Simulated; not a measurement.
**Quasiparticle gap of InSe/InSe (GaSe type multilayer)**

Wanted: the gap of InSe/InSe (GaSe type multilayer) with a many-body correction, and the time that it takes.

Calculated with an electronic-structure code; PBEsol, then G0W0 on it, plane waves, PAW.

## 1. Set-up

The cell holds 8 atoms: 4 In and 4 Se. Cell: a = 4.090 Å, b = 4.090 Å, c = 54.800 Å, α = 90.0°, β = 90.0°, γ = 120.0°. Regions: layer 1 (InSe), 4 atoms (2 In and 2 Se); layer 2 (InSe), 4 atoms (2 In and 2 Se). Vacuum lies along c.

Structure file:

```cif
data_structure
_symmetry_space_group_name_H-M 'P 1'
_symmetry_Int_Tables_number 1
_cell_length_a 4.0900
_cell_length_b 4.0900
_cell_length_c 54.8000
_cell_angle_alpha 90.000
_cell_angle_beta 90.000
_cell_angle_gamma 120.000
_cell_volume 793.89
loop_
_atom_site_label
_atom_site_type_symbol
_atom_site_fract_x
_atom_site_fract_y
_atom_site_fract_z
_atom_site_occupancy
In1 In 0.33333 0.66667 0.44854 1
In2 In 0.33333 0.66667 0.39708 1
Se3 Se 0.66667 0.33333 0.47172 1
Se4 Se 0.66667 0.33333 0.37391 1
In5 In 0.66667 0.33333 0.60292 1
In6 In 0.66667 0.33333 0.55146 1
Se7 Se 0.33333 0.66667 0.62609 1
Se8 Se 0.33333 0.66667 0.52828 1
```

The start is a generated structure, not a measured one. At the settings of the band run the largest force is still 0.06 eV/Å. The default PAW set here is soft_2. Its files were made with PBE. The Coulomb interaction is cut off across the vacuum.

## 2. Relaxing the structure

The structure is relaxed first.

This step: DFT, PBEsol-D3(BJ), plane waves, PAW.

input.yaml

```yaml
crystal:
  lattice:
    - [4.09, 0.0, 0.0]
    - [-2.045, 3.5420439015, 0.0]
    - [0.0, 0.0, 54.8]
  atoms:
    - { symbol: In, position: [0.3333333333, 0.6666666667, 0.448540146] }
    - { symbol: In, position: [0.3333333333, 0.6666666667, 0.3970802919] }
    - { symbol: Se, position: [0.6666666667, 0.3333333333, 0.4717153284] }
    - { symbol: Se, position: [0.6666666667, 0.3333333333, 0.3739051095] }
    - { symbol: In, position: [0.6666666667, 0.3333333333, 0.6029197081] }
    - { symbol: In, position: [0.6666666667, 0.3333333333, 0.551459854] }
    - { symbol: Se, position: [0.3333333333, 0.6666666667, 0.6260948905] }
    - { symbol: Se, position: [0.3333333333, 0.6666666667, 0.5282846716] }
  periodic: [true, true, false]
kpoints:
  mp_grid: { grid: [6, 6, 1] }
hamiltonian:
  xc: pbesol
  dispersion: d3bj
scf:
  occupations: { method: fermi_dirac, width: 0.02 }
relax:
  f_tol: 0.01
  max_steps: 100
  cell: {}
output:
  write_density: true
  write_potential: true
  elf: true
  volumetric_format: npy
```

Launch:

```sh
$ dft run input.yaml --threads 3 --pin off --max-ram 92160MiB --backend cuda --events-out ev --progress --plain --runs-dir out --devices 1 --max-vram 13GiB
```

Numbers of over 12 decimals in the logs are rounded to 6 here.

The program printed:

```text
GPUs: using 1 of 1 available (devices: 1).
Engine: dft, x86_64-unknown-linux-gnu
Pseudopotentials: kind: paw
Pseudopotential: In, paw, valence charge 13, recommended cutoff 420 eV (normal), In.paw
Pseudopotential: Se, paw, valence charge 16, recommended cutoff 420 eV (normal), Se.paw
Functional definition: PBEsol
  exchange = pbesol_x
  correlation = pbesol_c
device memory: the entry about to start is reckoned to put 5.6 GiB on a device that reports 35.8 GiB free (of which the cap on the GPU budget leaves the run 13.0 GiB)
GPU FFT provider: cuFFT
GPU libraries: cuBLAS 13.8.2, cuFFT 12.4.0, cuSOLVER 12.3.4
Crystal: 8 atoms, lattice volume = 793.885 Å³
Basis set: ecut = 420 eV, 15423 PW (Γ), exchange–correlation on 60×60×750 points (8 copies of the dense FFT grid, shifted against one another)
Bands: 70, of which v1, the nominal top of the filled ones, is band 58 counted from 1 (57 counted from 0)
Symmetry: 12 space group operations
Space group: P-3m1 (ITA 164), of the structure as read, at distance tolerance 9.3e-5 Å
k-points: 7 of 36
Non-local potential: In, projectors of the file, l = 0: 2, l = 1: 2, l = 2: 2, l = 3: 2
Non-local potential: Se, projectors of the file, l = 0: 2, l = 1: 2, l = 2: 3, l = 3: 1
PAW form: soft (Blöchl's): semilocal exchange-correlation on the pseudo side does not see the compensation charge
PAW frozen core: In, regenerated for the run's functional, and the local potential with it (the file was generated under x = pbe(κ = 0.804, μ = 0.219515), c = pbe(β = 0.066725))
PAW frozen core: Se, regenerated for the run's functional, and the local potential with it (the file was generated under x = pbe(κ = 0.804, μ = 0.219515), c = pbe(β = 0.066725))
PAW one-centre angular grid: In, 590 points (default); XC on 64 Gauss nodes
PAW one-centre angular grid: Se, 590 points (default); XC on 64 Gauss nodes
Initial density: superposition of atomic densities (neutral atoms: chi_scale 0, normalization atom), corrected by the library's trained network
Initial wavefunctions: pseudopotential atomic-orbital guess
GPU buffer pool allocated for 337500 grid points (all kernels)
GPU transforms: local potential and band sums: pruned to the plane-wave sphere, on 27×27×375
Functional: x = pbesol(κ = 0.804, μ = 0.123457), c = pbesol(β = 0.046)
SCF iter   1: F=—  HF=-43804.077943 eV  |F-HF|=—  |Δ(HF+E_count)|=         —  Δρ=2.40e-3  dr2=1.58e-1  ethr=1.77e-3  ⟨swp⟩=11.1  Hψ=2518  notcnv=0  defer=2
preconditioner: auto → Resta (q_TF=auto, 1.980 Å⁻¹)  ε∞=1.7  [insulator: Δε(μ)=0.866 eV  Ē_g=13.655 eV  σ=0.020 eV  W_gap=1.00  n_scr=124 (ndim 8)  ℏωp=11.5 eV  f_vac=0.687  D(μ)=0.00/eV (n_scr^D=0)  ε∞_Penn≈1.7  vacuum switching on, ρ_ref=1.4e-2 e/Å³]
SCF iter   2: F=—  HF=-43804.085906 eV  |F-HF|=—  |Δ(HF+E_count)|=   7.96e-3  Δρ=1.81e-3  dr2=3.20e-1  ethr=1.36e-4  ⟨swp⟩=4.3  Hψ=953  notcnv=0  defer=48
SCF iter   3: F=—  HF=-43804.058572 eV  |F-HF|=—  |Δ(HF+E_count)|=   2.73e-2  Δρ=8.41e-4  dr2=6.41e-2  ethr=1.36e-4  ⟨swp⟩=3.1  Hψ=567  notcnv=0  defer=48
SCF iter   4: F=—  HF=-43804.052606 eV  |F-HF|=—  |Δ(HF+E_count)|=   5.97e-3  Δρ=3.35e-4  dr2=1.87e-3  ethr=5.53e-5  ⟨swp⟩=2.4  Hψ=637  notcnv=0  defer=50
SCF iter   5: F=—  HF=-43804.052777 eV  |F-HF|=—  |Δ(HF+E_count)|=   1.70e-4  Δρ=1.51e-4  dr2=1.98e-4  ethr=1.61e-6  ⟨swp⟩=2.6  Hψ=741  notcnv=0  defer=50
SCF iter   6: F=—  HF=-43804.052726 eV  |F-HF|=—  |Δ(HF+E_count)|=   5.04e-5  Δρ=5.33e-5  dr2=4.24e-5  ethr=1.70e-7  ⟨swp⟩=3.0  Hψ=762  notcnv=0  defer=50
SCF iter   7: F=—  HF=-43804.053127 eV  |F-HF|=—  |Δ(HF+E_count)|=   4.01e-4  Δρ=1.46e-5  dr2=2.35e-6  ethr=3.65e-8  ⟨swp⟩=3.3  Hψ=872  notcnv=0  defer=50
SCF iter   8: F=—  HF=-43804.053128 eV  |F-HF|=—  |Δ(HF+E_count)|=   6.94e-7  Δρ=4.69e-6  dr2=2.78e-7  ethr=2.02e-9  ⟨swp⟩=3.1  Hψ=855  notcnv=0  defer=50
SCF iter   9: F=-43804.053128 eV  HF=-43804.053128 eV  |F-HF|=3.30e-8  |Δ(HF+E_count)|=   1.92e-8  Δρ=1.83e-6  dr2=5.43e-8  ethr=8.62e-11  ⟨swp⟩=12.6  Hψ=4536  notcnv=0
SCF 1 converged in 9 iterations: F = -43804.053128 eV  dr2 = 5.43e-8
  greatest PAW one-centre occupation: 1.000 electrons in one spin orbital (limit 2), on the Se atom at site 7 (counted from 0), in its partial waves of l = 2
relax step   1: F+E_penalty+E_count = -43804.05312780 eV  Δ(F+E_penalty+E_count) = +0.000e0 eV  max|allowed force component| = 3.089e-1 eV/Å  Δτ_max = 0.0000 Å  P = -5.897 N/m  Ω = 793.885 Å³  fix = [c, alpha, beta]  reactions: c +0.000 N/m  (9 SCF iters, dr2 threshold 1.00e-7 eV, accepted)
[...]
relax step   2: F+E_penalty+E_count = -43804.18497743 eV  Δ(F+E_penalty+E_count) = -1.318e-1 eV  max|allowed force component| = 3.370e-1 eV/Å  Δτ_max = 0.1908 Å  P = +0.590 N/m  Ω = 748.477 Å³  energy of the carried Pulay correction = +2.360e-3 eV  fix = [c, alpha, beta]  reactions: c +0.000 N/m  (8 SCF iters, dr2 threshold 8.00e-7 eV, accepted)
[...]
relax step   3: F+E_penalty+E_count = -43804.25877321 eV  Δ(F+E_penalty+E_count) = -7.380e-2 eV  max|allowed force component| = 1.957e-1 eV/Å  Δτ_max = 0.1911 Å  P = -0.113 N/m  Ω = 736.729 Å³  energy of the carried Pulay correction = +3.010e-3 eV  fix = [c, alpha, beta]  reactions: c -0.000 N/m  (8 SCF iters, dr2 threshold 8.00e-7 eV, accepted)
[...]
relax step   4: F+E_penalty+E_count = -43804.26580621 eV  Δ(F+E_penalty+E_count) = -7.033e-3 eV  max|allowed force component| = 5.931e-2 eV/Å  Δτ_max = 0.0530 Å  P = -0.270 N/m  Ω = 747.580 Å³  energy of the carried Pulay correction = +2.409e-3 eV  fix = [c, alpha, beta]  reactions: c -0.000 N/m  (7 SCF iters, dr2 threshold 8.00e-7 eV, accepted)
[...]
relax step   5: F+E_penalty+E_count = -43804.26783510 eV  Δ(F+E_penalty+E_count) = -2.029e-3 eV  max|allowed force component| = 2.662e-2 eV/Å  Δτ_max = 0.0774 Å  P = -0.196 N/m  Ω = 742.276 Å³  energy of the carried Pulay correction = +2.701e-3 eV  fix = [c, alpha, beta]  reactions: c -0.000 N/m  (7 SCF iters, dr2 threshold 2.20e-7 eV, accepted)
[...]
relax step   6: F+E_penalty+E_count = -43804.26878300 eV  Δ(F+E_penalty+E_count) = -9.479e-4 eV  max|allowed force component| = 3.225e-3 eV/Å  Δτ_max = 0.0243 Å  P = -0.022 N/m  Ω = 741.800 Å³  energy of the carried Pulay correction = +2.727e-3 eV  fix = [c, alpha, beta]  reactions: c -0.000 N/m  (7 SCF iters, dr2 threshold 4.43e-8 eV, accepted)
[...]
relax step   7: F+E_penalty+E_count = -43804.26612438 eV  Δ(F+E_penalty+E_count) = +2.659e-3 eV  max|allowed force component| = 2.940e-3 eV/Å  Δτ_max = 0.0000 Å  P = -0.027 N/m  Ω = 741.800 Å³  fix = [c, alpha, beta]  reactions: c -0.000 N/m  stress off target by 2.69e-2 N/m on what of the cell is left free  SCF on the basis re-selected at this cell (its energy is not comparable with the rows above)  (8 SCF iters)
basis re-selected at this cell: Δ(F+E_penalty+E_count) = +2.659e-3 eV, ΔP = -0.005 N/m vs the last step (what re-selecting the basis moved, of the pressure what is left beyond the Pulay correction that the steps carried, after the strain that the cell walked since its last selection, with what the two solves' SCF thresholds leave and, on support functions, any second-order correction that the steps lacked; it is no measure of the basis error at this ecutwfc). The dense FFT grid was sized anew with the basis: this SCF ran on 27×27×375 points, the steps before it on 30×30×375, so part of this shift can come from that change (see relax.cell in the input reference). [rest of the remark cut]
SCF converged after 8 iterations
Free energy (F): -43804.266124 eV
Harris-Foulkes:  -43804.266124 eV  (|F-HF|=3.49e-10)
Internal energy: -43804.266124 eV  (E = F + TS)
E sigma→0 (E₀):  -43804.266124 eV
Fermi energy:    -5.049692 eV
--- Per-component energies (eV) ---
  E_band       = -3277.172724
  E_kinetic    = 1449.152218
  E_local      = -764317.550287  (includes V_loc(G=0)·N_el)
  E_nonlocal   = -897.045758
  E_hartree    = 380810.356778
  E_xc         = -1267.100003
  E_vxc        = -791.678064  (∫ρ·V_xc dr)
  E_paw        = -23808.093630  (= ΣΔE_a)
  E_vpaw       = -340.761981  (= ΣTr[D̂ρ^β])
  E_aug_tail   = -0.002290  (compensation charges beyond the density's cutoff)
  E_ewald      = 364223.087896
  E_disp       = -2.048460  (pairwise vdW)
  E_core_change = 4.977412  (= ΣΔE_core)
  E_smearing   = -0.000000  (= −TS)
  E_closure    = -0.000000  (closes the sum)
  Σ components = -43804.266124   (vs F -43804.266124, Δ=0.00e0)
--- Forces (eV/Å), atoms counted from 1 ---
  atom   1  In     0.00000000    -0.00000000     0.00274149
  atom   2  In     0.00000000    -0.00000000     0.00147812
  atom   3  Se     0.00000000     0.00000000     0.00051465
  atom   4  Se     0.00000000     0.00000000     0.00293994
  atom   5  In     0.00000000     0.00000000    -0.00147812
  atom   6  In     0.00000000     0.00000000    -0.00274149
  atom   7  Se     0.00000000    -0.00000000    -0.00293994
  atom   8  Se     0.00000000    -0.00000000    -0.00051465
  max |Σ_I F_I| component: 9.25e-18 eV/Å
--- 2D stress c σ (N/m, compression-positive) ---
       -0.026935      -0.000000       0.000000
        0.000000      -0.026935       0.000000
        0.000000       0.000000      -0.000000
  P = ½ c Tr σ = -0.0269 N/m
--- Band table (eV; the first three rows and the last of 7) ---
  k-point 0: bands = [... 54 lower, -6.3325, -6.2537, -6.2537, -5.7350, -4.4541, -3.6807, -3.0232, -2.9686, ... 8 higher]
  k-point 1: bands = [... 54 lower, -6.6426, -6.5239, -6.2132, -5.6813, -3.3679, -3.0915, -2.5097, -2.2983, ... 8 higher]
  k-point 2: bands = [... 54 lower, -7.1606, -7.0069, -6.4644, -6.3232, -3.7352, -3.4262, -3.2964, -3.0897, ... 8 higher]
  k-point 6: bands = [... 54 lower, -7.4910, -7.4910, -6.9499, -6.9499, -3.7854, -3.3944, -2.7683, -2.7683, ... 8 higher]
  ° read free of the cell's end (the report's vacuum.weakly_bound_levels)
--- Relaxed structure (6 steps of the walk, 6 accepted, 1 SCFs on fresh bases) ---
  F+E_penalty+E_count = -43804.26612438 eV   max|allowed force component| = 2.940e-3 eV/Å   (the final SCF, on the basis selected at the relaxed cell)
  cell:  # Å, volume = 741.7996 Å³
    - [3.953554, 0, 0]
    - [-1.976777, 3.423878, 0]
    - [0, 0, 54.8]
  atoms:
    - { symbol: In, position: [0.333333, 0.666667, 0.450515] }
    - { symbol: In, position: [0.333333, 0.666667, 0.400283] }
    - { symbol: Se, position: [0.666667, 0.333333, 0.474142] }
    - { symbol: Se, position: [0.666667, 0.333333, 0.376593] }
    - { symbol: In, position: [0.666667, 0.333333, 0.599717] }
    - { symbol: In, position: [0.666667, 0.333333, 0.549485] }
    - { symbol: Se, position: [0.333333, 0.666667, 0.623407] }
    - { symbol: Se, position: [0.333333, 0.666667, 0.525858] }
```

It took 25 s on 1 × NVIDIA H100 80GB HBM3 (shared by 6 runs) with 3 threads of AMD EPYC 7R13 (Zen 3), shared host; peak memory 1.2 GiB.

Step by step:

| step | energy less that of the first step (eV) | largest force component (eV/Å) | volume (Å³) |
| --- | --- | --- | --- |
| 1 | 0.0000 | 0.3089 | 793.89 |
| 2 | -0.1318 | 0.3370 | 748.48 |
| 3 | -0.2056 | 0.1957 | 736.73 |
| 4 | -0.2127 | 0.0593 | 747.58 |
| 5 | -0.2147 | 0.0266 | 742.28 |
| 6 | -0.2157 | 0.0032 | 741.80 |
| 7* | -0.2130 | 0.0029 | 741.80 |

Relaxation steps marked * repeat the geometry before them on a plane-wave basis chosen anew for their cell, so energy and pressure can jump there.

The run keeps the 12 symmetry operations that it works with, so distortions that break them were not tested.

| cell as run | before | after | change |
| --- | --- | --- | --- |
| a (Å) | 4.090 | 3.954 | -3.3 % |
| b (Å) | 4.090 | 3.954 | -3.3 % |

The atoms that moved most (Å, along periodic axes as changes of fractional coordinates times the final cell, across vacuum about the mean position):

| atom | dx | dy | dz | length |
| --- | --- | --- | --- | --- |
| In5 | 0.000 | 0.000 | -0.176 | 0.176 |
| In2 | 0.000 | 0.000 | 0.176 | 0.176 |
| Se7 | 0.000 | 0.000 | -0.147 | 0.147 |
| Se4 | 0.000 | 0.000 | 0.147 | 0.147 |
| Se3 | 0.000 | 0.000 | 0.133 | 0.133 |
| Se8 | 0.000 | 0.000 | -0.133 | 0.133 |
| In1 | 0.000 | 0.000 | 0.108 | 0.108 |
| In6 | 0.000 | 0.000 | -0.108 | 0.108 |

The relaxed structure:

```cif
data_structure
_symmetry_space_group_name_H-M 'P 1'
_symmetry_Int_Tables_number 1
_cell_length_a 3.9536
_cell_length_b 3.9536
_cell_length_c 54.8000
_cell_angle_alpha 90.000
_cell_angle_beta 90.000
_cell_angle_gamma 120.000
_cell_volume 741.80
loop_
_atom_site_label
_atom_site_type_symbol
_atom_site_fract_x
_atom_site_fract_y
_atom_site_fract_z
_atom_site_occupancy
In1 In 0.33333 0.66667 0.45051 1
In2 In 0.33333 0.66667 0.40028 1
Se3 Se 0.66667 0.33333 0.47414 1
Se4 Se 0.66667 0.33333 0.37659 1
In5 In 0.66667 0.33333 0.59972 1
In6 In 0.66667 0.33333 0.54949 1
Se7 Se 0.33333 0.66667 0.62341 1
Se8 Se 0.33333 0.66667 0.52586 1
```

The program's warnings for this run: band table not solved further.

(Continued in part 2 of 3.)

[Paths, hosts, dates, memory and timing lines, banners, echoed tables and standing remarks are left out of the program output.]

[Logs are printed without paths, hosts, clocks, repeated set-up lines and the standing remarks that a program may print on its own settings, such as how far it seeks lower states.]

[Runs of the session that timed out or met a known fault of the program may be left out.]

[Cells called generated may have been cut or substituted from an entry of the Crystallography Open Database or the Materials Project.]

[Hosts, paths, dates, database ids (printed as entryN), source tags and the programs' standing remarks are cut or masked in the printed files.]
